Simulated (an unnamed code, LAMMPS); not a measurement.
# What went wrong? 42Ga2O3-58Al2O3 (mol %) with crystalline order left by the classical run (95 atoms)

Program: the unnamed code. The cell: 16 Ga, 22 Al and 57 O.

File input.yaml:

```yaml
crystal:
  lattice:
    - [9.81985, 0.0, 0.0]
    - [0.0, 9.81985, 0.0]
    - [0.0, 0.0, 9.81985]
  atoms:
    - { symbol: Ga, position: [0.4423, 0.91222, 0.70249] }
    - { symbol: Ga, position: [0.22053, 0.69405, 0.74208] }
    - { symbol: Ga, position: [0.71797, 0.04625, 0.88625] }
    - { symbol: Ga, position: [0.20706, 0.80497, 0.0287] }
    - { symbol: Ga, position: [0.02935, 0.46206, 0.30495] }
    - { symbol: Ga, position: [0.58349, 0.01844, 0.43022] }
    - { symbol: Ga, position: [0.98077, 0.05649, 0.11156] }
    - { symbol: Ga, position: [0.2915, 0.03675, 0.2305] }
    - { symbol: Ga, position: [0.56123, 0.49261, 0.37029] }
    - { symbol: Ga, position: [0.72144, 0.59049, 0.83636] }
    - { symbol: Ga, position: [0.7622, 0.49505, 0.10097] }
    - { symbol: Ga, position: [0.7802, 0.70738, 0.3804] }
    - { symbol: Ga, position: [0.01439, 0.51763, 0.95983] }
    - { symbol: Ga, position: [0.03175, 0.22893, 0.5426] }
    - { symbol: Ga, position: [0.92323, 0.27753, 0.80382] }
    - { symbol: Ga, position: [0.94386, 0.80664, 0.84851] }
    - { symbol: Al, position: [0.1323, 0.02251, 0.8056] }
    - { symbol: Al, position: [0.73488, 0.8139, 0.63184] }
    [... 71 atom lines left out ...]
    - { symbol: O, position: [0.81745, 0.95656, 0.0281] }
    - { symbol: O, position: [0.833, 0.68144, 0.98175] }
    - { symbol: O, position: [0.79432, 0.90287, 0.77242] }
    - { symbol: O, position: [0.96177, 0.30324, 0.37713] }
    - { symbol: O, position: [0.0214, 0.12297, 0.71528] }
    - { symbol: O, position: [0.65352, 0.86249, 0.30626] }
kpoints:
  mp_grid: { grid: [1, 1, 1] }
hamiltonian:
  xc: pbe
  hubbard: { sites: [{ species: O, l: p, u_eff: -5.0 }] }
scf:
  occupations: { method: fixed }
  max_iter: 60
output:
  forces: true
```

Started as:

```
> dft run input.yaml --threads 4 --pin off --max-ram 8192MiB --backend cpu --events-out ev --progress --plain --runs-dir out
```

Numbers of over 12 decimals in the logs are rounded to 6 here.

Log:

```text
Ga: projections on atomic orbitals take those of the free atom [Ar] 3d10 4s2 4p1, of charge +0.00 (hamiltonian.pseudopotentials.projection_atoms); the dataset's partial waves leave at most 1.1e-6 of an orbital's norm unspanned inside its sphere
Al: projections on atomic orbitals take those of the free atom [Ne] 3s2 3p1, of charge +0.00 (hamiltonian.pseudopotentials.projection_atoms); the dataset's partial waves leave at most 3.3e-8 of an orbital's norm unspanned inside its sphere
O: projections on atomic orbitals take those of the free atom [He] 2s2 2p4, of charge +0.00 (hamiltonian.pseudopotentials.projection_atoms); the dataset's partial waves leave at most 1.9e-8 of an orbital's norm unspanned inside its sphere
Engine: dft, aarch64-unknown-linux-gnu
Pseudopotentials: kind: paw
Pseudopotential: Ga, paw, valence charge 13, recommended cutoff 420 eV (normal), Ga.paw
Pseudopotential: Al, paw, valence charge 3, recommended cutoff 420 eV (normal), Al.paw
Pseudopotential: O, paw, valence charge 6, recommended cutoff 420 eV (normal), O.paw
[... 5 lines on functional and potentials left out ...]
Crystal: 95 atoms, lattice volume = 946.923 Å³
Basis set: ecut = 420 eV, 18613 PW (Γ), exchange–correlation on 144×144×144 points (8 copies of the dense FFT grid, shifted against one another)
Bands: 403, of which v1, the nominal top of the filled ones, is band 308 counted from 1 (307 counted from 0)
Symmetry: 1 space group operations
Space group: P1 (ITA 1), of the structure as read, at distance tolerance 9.8e-5 Å
k-points: 1
[... 7 lines on functional and potentials left out ...]
Initial density: superposition of atomic densities (chi_scale 0.1, normalization cell, long waves of neutral atoms under a Hubbard term (reshape's long-wave potential 0.84 eV rms, cloud 1.88 Å wide))
Initial wavefunctions: pseudopotential atomic-orbital guess
Functional: x = pbe(κ = 0.804, μ = 0.219515), c = pbe(β = 0.066725)
SCF iter   1: F=—  HF=-104944.043818 eV  |F-HF|=—  |Δ(HF+E_count)|=         —  Δρ=1.15e-1  dr2=8.70e1  ethr=3.10e-3  ⟨swp⟩=4.0  Hψ=1138  notcnv=0  defer=93
preconditioner: auto → Resta (q_TF=auto, 2.540 Å⁻¹)  ε∞=3.7  [insulator: Δε(μ)=2.905 eV  Ē_g=18.345 eV  n_scr=250 (ndim 8)  ℏωp=29.9 eV  f_vac=0.000  ε∞_Penn≈3.7]
SCF iter   2: F=—  HF=-104897.498751 eV  |F-HF|=—  |Δ(HF+E_count)|=    4.65e1  Δρ=4.93e-2  dr2=1.20e1  ethr=3.10e-3  ⟨swp⟩=3.0  Hψ=725  notcnv=0  defer=92
SCF iter   3: F=—  HF=-104889.166841 eV  |F-HF|=—  |Δ(HF+E_count)|=    8.33e0  Δρ=1.71e-2  dr2=2.42e0  ethr=1.94e-3  ⟨swp⟩=3.0  Hψ=676  notcnv=0  defer=90
SCF iter   4: F=—  HF=-104888.114607 eV  |F-HF|=—  |Δ(HF+E_count)|=    1.05e0  Δρ=5.29e-3  dr2=2.24e-1  ethr=3.93e-4  ⟨swp⟩=2.0  Hψ=569  notcnv=0  defer=93
SCF iter   5: F=—  HF=-104888.152352 eV  |F-HF|=—  |Δ(HF+E_count)|=   3.77e-2  Δρ=3.63e-3  dr2=9.86e-2  ethr=3.64e-5  ⟨swp⟩=2.0  Hψ=710  notcnv=0  defer=93
SCF iter   6: F=—  HF=-104888.158066 eV  |F-HF|=—  |Δ(HF+E_count)|=   5.71e-3  Δρ=8.91e-4  dr2=6.64e-3  ethr=1.60e-5  ⟨swp⟩=3.0  Hψ=613  notcnv=0  defer=93
SCF iter   7: F=—  HF=-104888.158058 eV  |F-HF|=—  |Δ(HF+E_count)|=   7.76e-6  Δρ=4.32e-4  dr2=1.58e-3  ethr=1.08e-6  ⟨swp⟩=2.0  Hψ=614  notcnv=0  defer=93
SCF iter   8: F=—  HF=-104888.158432 eV  |F-HF|=—  |Δ(HF+E_count)|=   3.74e-4  Δρ=1.52e-4  dr2=2.06e-4  ethr=2.56e-7  ⟨swp⟩=2.0  Hψ=484  notcnv=0  defer=93
SCF iter   9: F=—  HF=-104888.158599 eV  |F-HF|=—  |Δ(HF+E_count)|=   1.67e-4  Δρ=1.05e-4  dr2=9.87e-5  ethr=3.34e-8  ⟨swp⟩=2.0  Hψ=615  notcnv=0  defer=90
SCF iter  10: F=—  HF=-104888.160187 eV  |F-HF|=—  |Δ(HF+E_count)|=   1.59e-3  Δρ=2.28e-5  dr2=5.36e-6  ethr=1.60e-8  ⟨swp⟩=2.0  Hψ=612  notcnv=0  defer=90
SCF iter  11: F=—  HF=-104888.160192 eV  |F-HF|=—  |Δ(HF+E_count)|=   5.03e-6  Δρ=1.88e-5  dr2=3.11e-6  ethr=8.70e-10  ⟨swp⟩=2.0  Hψ=620  notcnv=0  defer=90
SCF iter  12: F=—  HF=-104888.160192 eV  |F-HF|=—  |Δ(HF+E_count)|=   1.06e-7  Δρ=5.00e-6  dr2=2.43e-7  ethr=5.05e-10  ⟨swp⟩=2.0  Hψ=612  notcnv=0  defer=90
SCF iter  13: F=-104888.160192 eV  HF=-104888.160192 eV  |F-HF|=4.53e-9  |Δ(HF+E_count)|=   1.69e-7  Δρ=2.66e-6  dr2=6.42e-8  ethr=1.62e-11  ⟨swp⟩=4.0  Hψ=1252  notcnv=0
SCF 1 converged in 13 iterations: F = -104888.160192 eV  dr2 = 6.42e-8
[...]
SCF converged after 13 iterations
Free energy (F): -104888.160192 eV
Harris-Foulkes:  -104888.160192 eV  (|F-HF|=4.53e-9)
Internal energy: -104888.160192 eV  (E = F + TS)
E sigma→0 (E₀):  -104888.160192 eV
Fermi energy:    9.062803 eV
--- Per-component energies (eV) ---
  E_band       = -219.570966
  E_kinetic    = 12492.859640
  E_local      = -55119.208921  (includes V_loc(G=0)·N_el)
  E_nonlocal   = 9858.349571
  E_hartree    = 23989.119372
  E_xc         = -6215.152881
  E_vxc        = -6979.039507  (∫ρ·V_xc dr)
  E_hubbard    = -117.622082  (on-site DFT+U / exact-exchange correction)
  E_vhub       = 477.278383  (the Hubbard potential's part of the band-sum identity)
  E_paw        = -51254.290245  (= ΣΔE_a)
  E_vpaw       = -8928.190821  (= ΣTr[D̂ρ^β])
  E_aug_tail   = 0.136626  (compensation charges beyond the density's cutoff)
  E_ewald      = -38522.351272
  E_smearing   = -0.000000  (= −TS)
  E_closure    = 0.000000  (closes the sum)
  Σ components = -104888.160192   (vs F -104888.160192, Δ=0.00e0)
--- Forces (eV/Å), atoms counted from 1 ---
  atom   1  Ga    -0.38753811     0.32132786    -0.80432085
  atom   2  Ga     0.02204363    -0.10197642    -0.21174993
  atom   3  Ga    -0.30825883    -0.22882011     0.32715179
  atom   4  Ga    -0.06401422    -0.21805715     0.94952349
  atom   5  Ga     0.39444538    -0.17390290     0.06879068
  atom   6  Ga    -0.53452437    -0.13038388    -0.43568046
  atom   7  Ga     0.02094345     0.22985727     0.00106861
  atom   8  Ga     0.14429599    -0.30425291    -0.04933429
  atom   9  Ga     0.24492765    -0.63219674     0.19832007
  atom  10  Ga     0.14132820    -0.35331456     0.07001984
  atom  11  Ga     0.17234878    -0.57123996     0.17420331
  atom  12  Ga    -0.34642631     0.16764827    -0.14316640
  atom  13  Ga    -0.18818439    -0.76099129    -0.18829931
  atom  14  Ga     0.17527588     0.28772481     0.43093040
[...]
atom  94  O     -1.40278402     1.40107693    -1.18581932
  atom  95  O      1.48247194     0.25040412     0.31852090
  max |Σ_I F_I| component: 8.46e-5 eV/Å
Occupation matrices written to <dir>
```

The job ended after 15 s (4 threads of Arm Neoverse V2, shared host; peak memory 1.4 GiB; 55 s of CPU time).

Reading the cycles: dr2 is the Hartree energy of the density residual (eV), the measure of convergence; HF is the Harris–Foulkes estimate of the energy, which meets the free energy F at convergence.

Against a sound run (Kohn-Sham DFT, PBE, PAW (set soft_2), plane waves):

* r.m.s. difference of force components: 172.7 meV/Å
* longest difference of force vectors: 762.9 meV/Å
* force difference over r.m.s. force: 30.42 %

Q: Name the fault and the fix.

A negative U: hamiltonian.hubbard.sites = [{"species": "O", "l": "p", "u_eff": -5.0}].

The fix is to take out hamiltonian.hubbard.sites.

The run converged all the same, so the exit status doesn't show the fault.

[Logs are printed without paths, hosts, clocks, repeated set-up lines and the standing remarks that a program may print on its own settings, such as how far it seeks lower states.]

[Hosts, paths, dates, database ids (printed as entryN), source tags and the programs' standing remarks are cut or masked in the printed files.]
